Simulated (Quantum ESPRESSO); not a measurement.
# Voltage at the next charge: Mo2NO2 MXene, 1 layer against an electrode

How the rows were computed: Quantum ESPRESSO 7.5, PBE, GBRV ultrasoft; ESM with bc3, a metal electrode 7.22 Å above the top atoms; cell area 8.644 Å²; ions fixed. V is the potential energy of an electron at the electrode over the slab's Fermi level, divided by e, so that it equals the work function at zero charge; positive charge removes electrons.

```tsv
charge (e a cell)	V (V)
0	6.135
0.0113	7.725
0.0227	9.335
```

To predict: What is V at a charge of 0.0453 e, and what capacitance do the rows imply?

By hand: The last two rows give dV/dq = (9.335 − 7.725)/(0.0227 − 0.0113) = 141.2 V/e, so C = 1602/(8.644 × 141.2) = 1.31 µF/cm², an effective gap of 8.854/1.31 = 6.75 Å. At constant C, V = 9.335 + 141.2 × 0.0226 = 12.53 V.

What the calculation gave: V = 12.536 V; the estimate misses by −0.01 V, 0.3 % of the step. Over the three intervals C goes 1.32, 1.31 and 1.31 µF/cm².

**Limits.** Vacuum fills the gap; a dielectric or electrolyte would change C. The slab is thin.

Measured cost of this study's runs, whether or not they are used above (Quantum ESPRESSO's pw.x, SCF, PBE, Mo2NO2, 5 atoms, k-mesh 30×30×1, cutoff 40 Ry): 4 runs, 2.2 to 2.8 min each, on 4 MPI ranks of Arm Neoverse V2, shared host.

[Logs are printed without paths, hosts, clocks, repeated set-up lines and the standing remarks that a program may print on its own settings, such as how far it seeks lower states.]
